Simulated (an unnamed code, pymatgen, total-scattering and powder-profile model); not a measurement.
## Nanoparticles of ZnGaGeH: total scattering

```cif
data_sample
_cell_length_a 3.96385
_cell_length_b 3.96385
_cell_length_c 5.20225
_cell_angle_alpha 90.0000
_cell_angle_beta 90.0000
_cell_angle_gamma 120.0000
_space_group_name_H-M_alt 'P 1'
_space_group_IT_number 1
loop_
_space_group_symop_operation_xyz
  'x,y,z'
loop_
_atom_site_label
_atom_site_type_symbol
_atom_site_fract_x
_atom_site_fract_y
_atom_site_fract_z
_atom_site_occupancy
  Ge1 Ge 0.666667 0.333333 0.34518 1
  Ga1 Ga 0.000000 0.000000 0.56869 1
  Zn1 Zn 0.333333 0.666667 0.10832 1
  H1 H 0.000000 0.000000 0.88090 1
```

The structure is made up (other elements in a known structure type) and was relaxed with DFT (PBE) in that symmetry; it need not be stable.

The strongest bulk X-ray lines for comparison, Q = 2π/d in Å⁻¹: 1.208 (001), 2.193 (101), 2.416 (002), 3.031 (102), 3.170 (2 -1 0), 3.392 (2 -1 1), 3.855 (201), 3.986 (2 -1 2), 4.059 (103), 4.386 (202), 4.831 (004), 4.991 (3 -1 1), 5.151 (203), 5.166 (104).

Particles are cut from the crystal about its first atom and not relaxed, so they need not be stoichiometric, and a nominal size takes in whole layers of atoms alone. The x-ray intensity is calculated by the Debye equation, I(Q) = Σ fi fj sin(Qr)/(Qr), with B = 0.6 Å², in vacuum. Maxima above Q = 0.8 Å⁻¹ and a tenth of the highest that stand out by 2 % of it or more (shoulders and weak bumps aren't listed), 20 at most, are given as Q in Å⁻¹ (height with the highest as 100, FWHM above the lower neighbouring dip in Å⁻¹, a dash where overlap or the end of the range hides it). Those well below the first Bragg line are fringes of the particle's shape; in small particles that line itself broadens and may shift down.

A plate (diameter 19.2 Å, thickness along c 4.2 Å), Ge19Ga21Zn21H0, 61 atoms:

2.14 (77, -), 3.19 (100, 0.35), 3.87 (43, -), 5.04 (39, -), 5.47 (39, -), 6.31 (24, -).

A plate (diameter 32 Å, thickness along c 7 Å), Ge61Ga54Zn54H108, 277 atoms:

2.12 (58, -), 3.20 (100, 0.23), 3.86 (32, -), 5.01 (30, -), 5.51 (34, -), 6.35 (20, 0.20), 6.73 (15, -), 8.39 (13, -).

A plate (diameter 48 Å, thickness along c 10.5 Å), Ge381Ga270Zn270H270, 1191 atoms:

1.26 (25, 0.38), 2.15 (94, 0.26), 3.17 (100, 0.14), 3.41 (27, -), 3.84 (38, -), 4.34 (21, -), 4.98 (32, -), 5.47 (30, 0.20), 6.34 (13, -), 6.70 (14, 0.15), 7.01 (13, 0.18), 7.43 (11, -), 8.07 (10, -), 8.37 (10, -).

Another particle, a sphere, gives: 1.22 (35, 0.47), 2.18 (100, 0.35), 3.10 (85, 0.40), 3.96 (41, 0.47), 5.02 (31, -), 5.43 (29, -), 6.83 (15, 0.35), 8.14 (13, 0.40).

Q (Å⁻¹), I per atom and a bar:
```
     0.50        352 ##########
     0.69        422 ############
     0.88        169 ####
     1.07        276 #######
     1.26        344 ##########
     1.48        122 ##
     1.68        112 ##
     1.87        176 ####
     2.06        750 ########################
     2.25        929 ##############################
     2.44        300 ########
     2.63        160 ###
     2.82        293 ########
     3.01        775 #########################
     3.20        745 ########################
     3.42        294 ########
     3.61        193 #####
     3.80        329 #########
     3.99        406 ############
     4.19        284 ########
     4.38        228 ######
     4.57        151 ###
     4.76        162 ###
     4.95        296 ########
     5.14        289 ########
     5.36        290 ########
     5.55        268 #######
     5.74        212 #####
     5.93        210 #####
     6.12        187 ####
     6.31        150 ###
     6.51        129 ##
     6.70        145 ###
     6.89        153 ###
     7.08        128 ##
     7.30        131 ##
     7.49        141 ###
     7.68        113 ##
     7.87        104 #
     8.06        125 ##
     8.25        122 ##
     8.44        100 #
     8.63         99 #
     8.82         89 #
     9.02         63 
     9.24         61 
     9.43         66 
     9.62         84 #
     9.81         87 #
    10.00         66
```

**Question.** How large is it?

Scherrer's relation in Q reads D ≈ 2π × 0.9/ΔQ. The narrowest strong maximum with a readable width, at 2.18 Å⁻¹ with ΔQ = 0.35 Å⁻¹, gives 16 Å. That is rough: merged lines widen a maximum, a width read above overlapping tails runs narrow, and for a sphere the mean column length is 3/4 of the diameter; in other shapes each line measures the size along its own normal. The particle was a sphere (diameter 20 Å), Ge57Ga54Zn57H60, 228 atoms.

Small-angle scattering of one of these particles (intensity per atom):

```csv
Q (Å⁻¹),I
0.020,1.02e+05
0.024,1.01e+05
0.029,9.98e+04
0.036,9.82e+04
0.043,9.57e+04
0.053,9.23e+04
0.064,8.74e+04
0.078,8.07e+04
0.094,7.17e+04
0.115,6.03e+04
0.139,4.69e+04
0.169,3.29e+04
0.205,2.05e+04
0.249,1.22e+04
0.303,8.15e+03
0.367,5.73e+03
0.446,3.4e+03
0.542,2.15e+03
0.658,1.21e+03
0.798,678
0.969,328
1.177,148
1.429,66.4
```

Q: What does the Guinier range give?

ln I against Q² below Q Rg ≈ 1.1 gives Rg = 11.1 Å (from the coordinates, 11.1 Å). It is the plate (diameter 32 Å, thickness along c 7 Å).

Wall times in the study that this comes from, which may hold more runs than are used here (ZnGaGeH), all on 4 threads of Arm Neoverse V1, shared host:

| program | run | level | atoms | k-mesh | cutoff | wall time |
| --- | --- | --- | --- | --- | --- | --- |
| pymatgen | X-ray powder pattern | – | – | – | – | 1.5 s |
| unnamed code | cell relaxation | PBE | 4 | 8×8×6 | 420 eV | 42 s |

[Logs are printed without paths, hosts, clocks, repeated set-up lines and the standing remarks that a program may print on its own settings, such as how far it seeks lower states.]

[A formula made up here can match a known compound.]
